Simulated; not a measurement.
## 1 ML Co on Mo(001), 2 substrate layers: which magnetic order is lowest

Wanted: the moments of 1 ML Co on Mo(001), 2 substrate layers and the energy of each order that was tried.

Method: PBE; plane-wave spin-polarised DFT, collinear, PAW, relaxation of atoms; PAW set soft_1.

This is a report of a sequence of runs, with most program output left out.

### Step 1. The structure

The cell holds 3 atoms: 2 Mo and 1 Co. Its edges and angles: a = 3.147 Å, b = 3.147 Å, c = 16.943 Å, α = 90.0°, β = 90.0°, γ = 90.0°. pseudomorphic film on the measured substrate lattice, hard-sphere layer spacings, unrelaxed, 14 A of vacuum. Vacuum lies along c.

### Step 2. A first, coarse relaxation

The atoms that the input leaves free are moved downhill until their forces fall under the threshold; the cell stays fixed.

input.yaml

```yaml
crystal:
  lattice:
    - [3.14683, 0.0, 0.0]
    - [0.0, 3.14683, 0.0]
    - [0.0, 0.0, 16.942539]
  atoms:
    - { symbol: Mo, position: [0.0, 0.0, 0.413161] }
    - { symbol: Mo, position: [0.5, 0.5, 0.506029] }
    - { symbol: Co, position: [0.0, 0.0, 0.586839], spin: 2.0 }
magnetization:
  spin_polarized: true
kpoints:
  mp_grid: { grid: [8, 8, 1] }
hamiltonian:
  xc: pbe
  pseudopotentials: { kind: paw, paw: { folder: soft_1 } }
scf:
  occupations: { method: fermi_dirac, width: 0.1 }
  lower_state_search: "off"
relax:
  adjacent_minimum: "off"
  f_tol: 0.05
  max_steps: 40
```

Launch:

```
dft run input.yaml --threads 4 --pin off --max-ram 8192MiB --backend cpu --events-out ev --progress --plain --runs-dir out
```

The job ended after 31 s (4 threads of Arm Neoverse N1, shared host; peak memory 0.49 GiB).

Step by step:

| step | energy less that of the first step (eV) | largest force component (eV/Å) |
| --- | --- | --- |
| 1 | 0.0000 | 1.8324 |
| 2 | -0.2283 | 0.7354 |
| 3 | -0.2526 | 0.1669 |
| 4 | -0.2552 | 0.0736 |
| 5 | -0.2560 | 0.0030 |

The run keeps the 8 symmetry operations that it works with, so distortions that break them were not tested.

The atoms that moved most (Å):

| atom | dx | dy | dz | length |
| --- | --- | --- | --- | --- |
| Mo1 | 0.000 | 0.000 | 0.178 | 0.178 |
| Co3 | 0.000 | 0.000 | -0.155 | 0.155 |
| Mo2 | 0.000 | 0.000 | -0.023 | 0.023 |

Final coordinates:

```cif
data_structure
_symmetry_space_group_name_H-M 'P 1'
_symmetry_Int_Tables_number 1
_cell_length_a 3.1468
_cell_length_b 3.1468
_cell_length_c 16.9425
_cell_angle_alpha 90.000
_cell_angle_beta 90.000
_cell_angle_gamma 90.000
_cell_volume 167.77
loop_
_atom_site_label
_atom_site_type_symbol
_atom_site_fract_x
_atom_site_fract_y
_atom_site_fract_z
_atom_site_occupancy
Mo1 Mo 0.00000 0.00000 0.42368 1
Mo2 Mo 0.50000 0.50000 0.50467 1
Co3 Co 0.00000 0.00000 0.57768 1
```

The relaxation ends 85 meV an atom lower, with a largest force component of 0.0030 eV/Å.

### Step 3. Relaxation

Starting from the last geometry, the atoms are relaxed further.

input.yaml, the sections that differ from step 2:

```yaml
crystal:
  lattice:
    - [3.14683, 0.0, 0.0]
    - [0.0, 3.14683, 0.0]
    - [0.0, 0.0, 16.942539]
  atoms:
    - { symbol: Mo, position: [0.0, 0.0, 0.42368197] }
    - { symbol: Mo, position: [0.5, 0.5, 0.5046717] }
    - { symbol: Co, position: [0.0, 0.0, 0.57767533], spin: 2.0 }
kpoints:
  mp_grid: { grid: [10, 10, 1] }
relax:
  adjacent_minimum: "off"
  f_tol: 0.01
  max_steps: 60
# magnetization, hamiltonian, scf: as in step 2
```

Elapsed: 25 s, on 4 threads; peak memory 0.53 GiB.

Hardly anything moved in the relaxation; the energy changed by under 0.2 meV an atom.

### Step 4. Start 1: ferro +

The first start has every moment pointing the same way.

input.yaml, the sections that differ from step 3:

```yaml
crystal:
  lattice:
    - [3.14683, 0.0, 0.0]
    - [0.0, 3.14683, 0.0]
    - [0.0, 0.0, 16.942539]
  atoms:
    - { symbol: Mo, position: [0.0, 0.0, 0.42380988] }
    - { symbol: Mo, position: [0.5, 0.5, 0.50448356] }
    - { symbol: Co, position: [0.0, 0.0, 0.57773556], spin: 2.0 }
checkpoint:
  write: ground.run
  compress: false
  write_wavefunctions: false
  write_every: 100000
# magnetization, kpoints, hamiltonian, scf: as in step 3
# relax: removed
```

Wall time 16 s (4 threads); peak memory 0.49 GiB.

Site moment by atom:

| atom | site moment (μB) |
| --- | --- |
| Mo1 | 0.25 |
| Mo2 | -0.02 |
| Co3 | 1.35 |

The run ends ferromagnetic, with moments up to 1.35 μB.

### Step 5. Start 2: antiferro q=(1/2,1/2,0) +−

Wavevectors q are in fractions of the reciprocal vectors of the first cell as typed.

Opposed moments come next; the k mesh has the same density, so that energies compare.

This order needs a doubled cell of 6 atoms.

input.yaml, the sections that differ from step 4:

```yaml
crystal:
  lattice:
    - [6.29366, 0.0, 0.0]
    - [3.14683, 3.14683, 0.0]
    - [0.0, 0.0, 16.942539]
  atoms:
    - { symbol: Mo, position: [0.0, 0.0, 0.42380988] }
    - { symbol: Mo, position: [0.5, 0.0, 0.42380988] }
    - { symbol: Mo, position: [0.0, 0.5, 0.50448356] }
    - { symbol: Mo, position: [0.5, 0.5, 0.50448356] }
    - { symbol: Co, position: [0.0, 0.0, 0.57773556], spin: 2.0 }
    - { symbol: Co, position: [0.5, 0.0, 0.57773556], spin: -2.0 }
kpoints:
  mp_grid: { grid: [5, 10, 1] }
output:
  write_density: true
  write_potential: true
  elf: true
  volumetric_format: npy
# magnetization, hamiltonian, scf, checkpoint: as in step 4
```

Elapsed: 44 s, on 4 threads; peak memory 1 GiB.

Site moment by atom:

| atom | site moment (μB) |
| --- | --- |
| Mo1 | 0.36 |
| Mo2 | -0.36 |
| Mo3 | 0.00 |
| Mo4 | 0.00 |
| Co5 | 1.58 |
| Co6 | -1.58 |

The run ends antiferromagnetic, with moments up to 1.58 μB, 19.7 meV an atom below the first run in free energy.

### Step 6. Order 3, typed as antiferro q=(0,1/2,0) +−

The density is converged from the given moments; the state reached depends on that start.

The cell is doubled to 6 atoms to hold this order.

This run holds the same structure in another cell (a 6.294 → 3.147 Å, b 4.450 → 6.294 Å, γ 45.0 → 90.0°).

input.yaml, the sections that differ from step 5:

```yaml
crystal:
  lattice:
    - [3.14683, 0.0, 0.0]
    - [0.0, 6.29366, 0.0]
    - [0.0, 0.0, 16.942539]
  atoms:
    - { symbol: Mo, position: [0.0, 0.0, 0.42380988] }
    - { symbol: Mo, position: [0.0, 0.5, 0.42380988] }
    - { symbol: Mo, position: [0.5, 0.25, 0.50448356] }
    - { symbol: Mo, position: [0.5, 0.75, 0.50448356] }
    - { symbol: Co, position: [0.0, 0.0, 0.57773556], spin: 2.0 }
    - { symbol: Co, position: [0.0, 0.5, 0.57773556], spin: -2.0 }
kpoints:
  mp_grid: { grid: [10, 5, 1] }
# magnetization, hamiltonian, scf, checkpoint: as in step 5
# output: removed
```

The job ended after 55 s (4 threads; peak memory 0.95 GiB; 3.6 min of CPU time).

Site moment by atom:

| atom | site moment (μB) |
| --- | --- |
| Mo1 | 0.21 |
| Mo2 | -0.21 |
| Mo3 | 0.00 |
| Mo4 | 0.00 |
| Co5 | 1.44 |
| Co6 | -1.44 |

The run ends antiferromagnetic, with moments up to 1.44 μB, 8.73 meV an atom below the first run in free energy.

### Step 7. Energies of the orders

Lowest of the starts tried; no proof of the ground state. Ranking, by row:

| typed order | final state | order kept | energy over the lowest (meV an atom) | energy (meV a magnetic atom) | largest moment (μB) | net moment (μB a cell) | atoms |
| --- | --- | --- | --- | --- | --- | --- | --- |
| antiferro q=(1/2,1/2,0) +- | antiferromagnetic | yes | 0 | 0 | 1.576 | 0 | 6 |
| antiferro q=(0,1/2,0) +- | antiferromagnetic | yes | 10.96 | 32.88 | 1.444 | 0 | 6 |
| ferro + | ferromagnetic | yes | 19.69 | 59.06 | 1.348 | 1.687 | 3 |

### Step 8. Against a Heisenberg model

Couplings from a run on the lowest state (constrained moments), the nearest shells, then any above a tenth of the largest J:

| pair | distance (Å) | mean J (meV) | range within the shell (meV) |
| --- | --- | --- | --- |
| Co–Co | 3.15 | -12.1 | 0 |
| Co–Co | 4.45 | 0.427 | 0 |

With E = −Σ J e·e over ordered pairs, summed pair by pair out to 6.29 Å, the orders cost (meV a magnetic atom):

| typed order | self-consistent | from the couplings |
| --- | --- | --- |
| antiferro q=(1/2,1/2,0) +- | 0.0 | 0.0 |
| antiferro q=(0,1/2,0) +- | 32.9 | 51.7 |
| ferro + | 59.1 | 96.6 |

### Step 9. Results

| Property | Result |
| --- | --- |
| lowest state found | antiferromagnetic (typed antiferro q=(1/2,1/2,0) +−) |
| largest site moment in that state | 1.58 μB |
| net moment a cell in that state | 0 μB |
| next state | antiferromagnetic, 32.9 meV a magnetic atom higher |

In words: Of the runs that finished, the antiferromagnetic state from the start «antiferro q=(1/2,1/2,0) +−» lies lowest, with moments up to 1.58 μB, 33 meV a magnetic atom below the next, another antiferromagnetic state. The couplings rank the orders as the self-consistent runs do; the largest miss is 37.5 meV, on an order at 59.1 meV.

What this leaves open: Only free energies at a smearing of 0.1 eV are compared; with states at the Fermi level the differences shift at zero width. Only 3 distinct collinear end states were compared; further patterns, canted and longer-period orders are not in the ranking. The self-consistent state leaves out spin–orbit coupling, though moments sit on 4d or 5d atoms. The program's own search for lower states was off in the run that this rests on.

[Logs and program files are shortened in this print: banners, set-up blocks, solver, clock and traceback lines can be left out without a mark of their own.]

[Logs are printed without paths, hosts, clocks, repeated set-up lines and the standing remarks that a program may print on its own settings, such as how far it seeks lower states.]

[Hosts, paths, dates, database ids (printed as entryN), source tags and the programs' standing remarks are cut or masked in the printed files.]

[Where a cell is said to come from a database of computed structures, the database is the Materials Project.]
